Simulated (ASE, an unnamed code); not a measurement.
# Convergence of a linear-scaling basis for C(110) slab, H on the bottom face, stepped (81 atoms), part 2 of 2

Aim: test how closely localised support functions follow the reference on C(110) slab, H on the bottom face, stepped (81 atoms), and at what cost. A setting counts as converged where the r.m.s. difference of forces stays under 1 % of the r.m.s. force.

unnamed code; Kohn-Sham DFT, r2SCAN+D3(BJ), PAW (set soft_2), plane waves.

The cell: 57 C and 24 H. Beside vacuum, support functions can miss their usual error bounds without a warning. The main run has no spin polarisation. Only the Γ point is sampled, in a cell whose shortest periodic width is 10 Å.

So far: Set-up; Plane-wave single point.

**2. Plane-wave single point (continued)**

Valence density in the cb plane at fractional x = 0.122, with atoms of C and H within 0.2 Å of it. It is the smooth field of the valence electrons, not physical close to the nuclei.

Values in e/Å³, 13 rows by 16 columns, each cell a mean:
```
0.0 0.0 0.0 0.0 0.0 0.1 0.3 0.4 1.3 0.6 0.1 0.0 0.0 0.0 0.0 0.0
0.0 0.0 0.0 0.0 0.0 0.4 1.5 1.5 1.4 1.5 1.0 0.1 0.0 0.0 0.0 0.0
0.0 0.0 0.0 0.0 0.0 0.1 0.8 1.2 0.3 0.8 1.0 0.2 0.0 0.0 0.0 0.0
0.0 0.0 0.0 0.0 0.0 0.0 0.2 0.2 0.2 0.2 0.2 0.0 0.0 0.0 0.0 0.0
0.0 0.0 0.0 0.0 0.0 0.1 0.1 0.2 0.9 0.4 0.1 0.0 0.0 0.0 0.0 0.0
0.0 0.0 0.0 0.0 0.0 0.4 1.2 1.1 1.6 1.2 0.6 0.1 0.0 0.0 0.0 0.0
0.0 0.0 0.0 0.0 0.0 0.2 1.2 1.5 0.6 1.1 1.3 0.2 0.0 0.0 0.0 0.0
0.0 0.0 0.0 0.0 0.0 0.0 0.3 0.4 0.1 0.3 0.4 0.1 0.0 0.0 0.0 0.0
0.0 0.0 0.0 0.0 0.0 0.0 0.1 0.2 0.5 0.2 0.1 0.0 0.0 0.0 0.0 0.0
0.0 0.0 0.0 0.0 0.0 0.3 0.6 0.7 1.5 0.9 0.3 0.1 0.0 0.0 0.0 0.0
0.0 0.0 0.0 0.0 0.0 0.4 1.5 1.5 1.0 1.4 1.3 0.2 0.0 0.0 0.0 0.0
0.0 0.0 0.0 0.0 0.0 0.1 0.6 0.8 0.2 0.5 0.7 0.1 0.0 0.0 0.0 0.0
0.0 0.0 0.0 0.0 0.0 0.0 0.1 0.2 0.3 0.2 0.1 0.0 0.0 0.0 0.0 0.0
```
Columns run along c (13.4 Å), rows up along b (10.7 Å). Atoms in or near the plane, at fractional coordinates: C at (0.44, 0.17), C at (0.53, 0.25), C at (0.63, 0.17), C at (0.44, 0.50), C at (0.53, 0.58), C at (0.63, 0.50), C at (0.44, 0.83), C at (0.53, 0.92), C at (0.62, 0.84), H at (0.37, 0.22), H at (0.37, 0.56), H at (0.37, 0.90).

Mean Löwdin charges: C -0.03, H +0.15 e (they miss 0.83 % of the electrons, so they add up to more than the cell's charge). Charges this small depend on the projection, at times even in sign. Within 0.4 eV of the Fermi level the largest share is C p (85 % of the projected weight). The potential slopes across the vacuum by 0.41 eV/Å: the slab bears a dipole, and with periodic images along the normal there is no flat vacuum level to read.

**3. Distances and neighbours**

These statistics describe the geometry on which the runs were made.

Normalised to the volume that the atoms fill. g(r), total and by pair (bins of 0.1 Å):

| r (Å) | total | C-C | C-H | H-H |
| --- | --- | --- | --- | --- |
| 0.95 | 0.00 | 0.00 | 0.00 | 0.00 |
| 1.05 | 1.89 | 0.00 | 4.54 | 0.00 |
| 1.15 | 1.01 | 0.00 | 2.43 | 0.00 |
| 1.25 | 0.00 | 0.00 | 0.00 | 0.00 |
| 1.35 | 0.00 | 0.00 | 0.00 | 0.00 |
| 1.45 | 0.40 | 0.80 | 0.00 | 0.00 |
| 1.55 | 4.60 | 9.30 | 0.00 | 0.00 |
| 1.65 | 0.27 | 0.55 | 0.00 | 0.00 |
| 1.75 | 0.00 | 0.00 | 0.00 | 0.00 |
| 1.85 | 0.29 | 0.00 | 0.00 | 3.29 |
| 1.95 | 0.66 | 0.00 | 0.00 | 7.51 |
| 2.05 | 0.07 | 0.00 | 0.16 | 0.00 |
| 2.15 | 1.89 | 0.00 | 4.53 | 0.00 |
| 2.25 | 0.26 | 0.00 | 0.62 | 0.00 |
| 2.35 | 0.00 | 0.00 | 0.00 | 0.00 |
| 2.45 | 1.49 | 1.85 | 0.11 | 5.95 |
| 2.55 | 4.90 | 6.89 | 2.16 | 6.63 |
| 2.65 | 0.23 | 0.04 | 0.49 | 0.00 |
| 2.75 | 1.71 | 0.00 | 4.11 | 0.00 |
| 2.85 | 0.09 | 0.14 | 0.04 | 0.00 |
| 2.95 | 2.58 | 5.17 | 0.04 | 0.00 |
| 3.05 | 0.47 | 0.38 | 0.66 | 0.00 |
| 3.15 | 0.07 | 0.00 | 0.18 | 0.00 |
| 3.25 | 0.15 | 0.00 | 0.35 | 0.00 |
| 3.35 | 0.49 | 0.00 | 1.18 | 0.00 |
| 3.45 | 0.60 | 0.02 | 1.39 | 0.14 |
| 3.55 | 1.00 | 1.45 | 0.22 | 2.22 |
| 3.65 | 0.19 | 0.24 | 0.00 | 0.75 |
| 3.75 | 0.01 | 0.02 | 0.00 | 0.00 |
| 3.85 | 0.83 | 1.57 | 0.12 | 0.00 |
| 3.95 | 1.16 | 0.94 | 1.59 | 0.31 |
| 4.05 | 0.30 | 0.00 | 0.28 | 2.10 |
| 4.15 | 0.48 | 0.00 | 1.16 | 0.00 |
| 4.25 | 0.31 | 0.02 | 0.70 | 0.09 |
| 4.35 | 2.59 | 3.44 | 0.95 | 5.63 |
| 4.45 | 0.67 | 0.39 | 1.03 | 0.50 |
| 4.55 | 0.32 | 0.21 | 0.52 | 0.00 |
| 4.65 | 1.17 | 1.82 | 0.65 | 0.00 |
| 4.75 | 0.06 | 0.04 | 0.11 | 0.00 |
| 4.85 | 0.00 | 0.00 | 0.00 | 0.00 |
| 4.95 | 0.48 | 0.01 | 1.12 | 0.07 |
| 5.05 | 0.93 | 0.93 | 0.80 | 1.54 |
| 5.15 | 0.49 | 0.03 | 0.86 | 1.36 |
| 5.25 | 0.89 | 1.49 | 0.35 | 0.06 |

Bonds by pair of elements; cutoffs follow the first minimum of g(r), held within bounds set by covalent radii, and pairs that aren't listed don't count as bonded:

| pair A-B | cutoff (Å) | bonds | mean length (Å) | spread (Å) | shortest (Å) | B about A | A about B |
| --- | --- | --- | --- | --- | --- | --- | --- |
| C-C | 1.85 | 87 | 1.54 | 0.03 | 1.48 | 3.05 | 3.05 |
| C-H | 1.34 | 24 | 1.09 | 0.03 | 1.03 | 0.421 | 1 |

How many atoms have how many bonded neighbours:

| element | mean | 1 | 2 | 3 | 4 |
| --- | --- | --- | --- | --- | --- |
| C | 3.47 | 0 | 6 | 18 | 33 |
| H | 1 | 24 | 0 | 0 | 0 |

Bond angles (no mean is given where the spread exceeds 20°):

| angle | count | mean (°) | spread (°) |
| --- | --- | --- | --- |
| C-C-C | 186 | 109 | 1.6 |
| C-C-H | 72 | 110 | 2.1 |

Bond length by coordination (bonds to H left out):

| element | coordination | atoms | mean bond length (Å) |
| --- | --- | --- | --- |
| C | 2 | 6 | 1.54 |
| C | 3 | 18 | 1.54 |
| C | 4 | 33 | 1.54 |

First main peaks of g(r), for some of the pairs, lie near 1.54 Å (C-C) and 1.09 Å (C-H). With the cutoffs above, 58 % of C atoms have 4 and all H atoms have 1 bonded neighbour. The C-C-C angle averages 109° with a spread of 1.6°.

The surroundings of C24, which has 2 bonded neighbours where the commonest count for C is 4, nearest first, numbered as they follow in the input and with coordinates relative to it.

| atom | x | y | z | distance (Å) | bonds | Löwdin charge (e) | Fx | Fy | Fz (eV/Å) |
| --- | --- | --- | --- | --- | --- | --- | --- | --- | --- |
| C24 | 0.00 | 0.00 | 0.00 | 0.00 | 2 | -0.05 | 2.85 | -3.27 | -0.67 |
| C23 | 0.04 | 0.88 | -1.26 | 1.53 | 4 | 0.05 | -1.88 | 1.63 | 1.62 |
| C25 | 1.26 | -0.88 | 0.05 | 1.54 | 3 | 0.02 | 0.14 | 4.84 | -3.81 |
| C20 | -0.01 | 0.00 | -2.49 | 2.49 | 4 | -0.09 | 0.83 | -1.40 | -0.42 |
| C28 | -1.25 | 1.75 | -1.26 | 2.49 | 3 | 0.00 | 0.35 | -1.27 | -1.62 |
| C13 | -1.26 | -1.76 | -1.26 | 2.50 | 3 | 0.00 | 0.58 | -2.67 | -0.96 |
| C38 | 2.52 | -0.01 | 0.02 | 2.52 | 2 | -0.04 | -2.79 | -2.92 | -1.00 |
| C41 | 1.29 | 1.79 | -1.24 | 2.53 | 4 | 0.08 | -0.25 | -1.97 | 0.93 |
| C22 | 1.26 | -1.77 | -1.31 | 2.54 | 4 | 0.09 | 0.14 | -2.62 | 3.60 |

The column of bonds counts only the pairs C-C within 1.85 Å, C-H within 1.34 Å; other neighbours, such as metal atoms beside each other in a compound, aren't counted, and periodic images can show an atom twice.

**4. Support functions medium**

The cell is solved in localised support functions.

This step: Kohn-Sham DFT, r2SCAN+D3(BJ), PAW (set soft_2), localised support functions (medium) (unnamed code).

File input.yaml:

```yaml
crystal:
  lattice:
    - [10.089, 0.0, 0.0]
    - [0.0, 10.701, 0.0]
    - [0.0, 0.0, 13.41223]
  atoms:
    [... the 81 atom lines of step 2 ...]
kpoints:
  mp_grid: { grid: [1, 1, 1] }
hamiltonian:
  xc: r2scan
  dispersion: d3bj
scf:
  occupations: { method: gaussian, width: 0.025 }
  eigensolver: { kind: { support_functions: { accuracy: medium } } }
  max_iter: 150
output:
  forces: true
  eigenvalues: true
```

Run with:

```bash
$ dft run input.yaml --threads 8 --pin off --max-ram 15872MiB --backend cpu --events-out ev --progress --plain --runs-dir out
```

Output:

```text
Warning: scf.eigensolver.kind.support_functions: disabling space-group detection — the functions' gradient is summed over unrotated k-points, so no spatial operation reduces the k-mesh or symmetrises the density; time reversal is kept, so that k and −k are solved as one point where they differ and the mesh holds both, and exact exchange and, on two spinor components, a DFT+U term hold to it where the run has them: [...]
[...]
settings of this run that can trade accuracy for cost: scf.eigensolver.kind.support_functions [...]
[...]
Crystal: 81 atoms, lattice volume = 1448.016 Å³
Basis set: ecut = 500 eV, 36759 PW (Γ), exchange–correlation on 225×240×360 points (27 copies of the dense FFT grid, shifted against one another)
Bands: 152, of which v1, the nominal top of the filled ones, is band 126 counted from 1 (125 counted from 0)
Symmetry: 1 space group operations
k-points: 1
[...]
SCF iter   1: F=—  HF=-14667.539410 eV  |F-HF|=—  |Δ(HF+E_count)|=         —  Δρ=6.70e-2  dr2=6.40e1  dr2_τ=1.40e1  ethr=1.00e-1
[...]
SCF iter  19: F=—  HF=-14671.031647 eV  |F-HF|=—  |Δ(HF+E_count)|=   1.33e-5  Δρ=6.45e-6  dr2=1.62e-6  dr2_τ=4.72e-8  ethr=2.28e-9  κ⁻¹=7.5e-4(r=7)
SCF iter  20: F=-14671.031650 eV  HF=-14671.031650 eV  |F-HF|=3.84e-7  |Δ(HF+E_count)|=   3.02e-6  Δρ=4.77e-6  dr2=6.94e-7  dr2_τ=2.93e-8  ethr=6.44e-10
SCF 1 converged in 20 iterations: F = -14671.032467 eV  dr2 = 6.94e-7
[...]
SCF converged after 20 iterations
Stability not checked: this state was not tested for a lower state beside it, because the mixer in use, unlike msr1, does not test its closes by its own steps (another_mixer; see scf.mixing.algorithm and scf.lower_state_search)
Free energy (F): -14671.032467 eV
[...]
Internal energy: -14671.032467 eV  (E = F + TS)
E sigma→0 (E₀):  -14671.032467 eV
Fermi energy:    -0.459359 eV
[...]
Σ components = -14671.032467   (vs F -14671.032467, Δ=0.00e0)
--- Forces (eV/Å), atoms counted from 1 ---
  atom   1  C      0.86984142    -4.60530342     1.85480202
  atom   2  C     -1.19282222     3.23289752     1.85116816
  atom   3  C      1.50736474    -2.50041336    -1.60490928
  atom   4  C     -0.57773810     4.47978015    -1.52297847
[...]
atom  81  H      0.04814611     0.13512529     0.07808226
  max |Σ_I F_I| component: 4.34e-3 eV/Å
--- Band table (eV) ---
[...]
```

It took 2.1 min on 8 threads of Arm Neoverse V1, shared host; peak memory 5.1 GiB.

The program notes that the band table was not solved further than the SCF left it and it switched symmetry off.

Keys that differ from the reference: support_functions.accuracy = "medium" and scf.max_iter = 150.

Forces differ from the reference by 1.7 meV/Å r.m.s., 0.091 % of their size, well within a tolerance of 1 %; the energy by -2.1 meV/atom. It took 2.1 min and 20 cycles; the reference's time can't be set against it, since the two runs asked for unlike analyses.

**5. What each setting buys**

Differences are against the plane-wave reference (Kohn-Sham DFT, r2SCAN+D3(BJ), PAW (set soft_2), plane waves), whose r.m.s. force component is 1.87 eV/Å. Energies are set beside the reference only for runs with its functional, potentials and electron count. Times are for 8 threads of Arm Neoverse V1, shared host. The reference's time includes the DOS and grids, which some other runs skip.

| run | Δ force, r.m.s. (meV/Å) | share of r.m.s. force (%) | Δ energy (meV/atom) | Δ gap (eV) | cycles | time | host memory (GiB) |
| --- | --- | --- | --- | --- | --- | --- | --- |
| reference | - | - | - | - | 12 | 24 s | 3.3 |
| support functions medium | 1.71 | 0.0914 | -2.10 | 0 | 20 | 2.1 min | 5.1 |

**6. Results**

| Property | Result |
| --- | --- |
| free energy per atom | -181.1218 eV/atom |
| r.m.s. force component | 1.866 eV/Å |
| gap (highest filled to lowest empty level) | 0.3149 eV |
| wall time of the 2 DFT runs | 2.5 min |

Against plane waves at 500 eV, the forces differ by 1.7 meV/Å (0.091 %) with support functions medium. At 81 atoms the run with support functions medium takes roughly 5.2 times the time of plane waves (whose run also made extra analyses, so the like-for-like ratio is larger), in 20 SCF cycles against 12. Differences between support functions and plane waves include what basis error the plane-wave run still has.

Between filled and empty levels lie 0.315 eV at Γ alone; the mesh holds the band edges only if they fold onto it, so the gap at this level can be narrower or closed, and states at the surface or the caps may set it. With the cutoffs above, 58 % of C atoms have 4 and all H atoms have 1 bonded neighbour.

**Limits.** The geometry was built by rule, was displaced at random and isn't relaxed at this level: its force components are 1.9 eV/Å r.m.s. The slab bears a dipole and has periodic images along its normal, so a spurious field crosses the vacuum.

[Logs are printed without paths, hosts, clocks, repeated set-up lines and the standing remarks that a program may print on its own settings, such as how far it seeks lower states.]

[Hosts, paths, dates, database ids (printed as entryN), source tags and the programs' standing remarks are cut or masked in the printed files.]
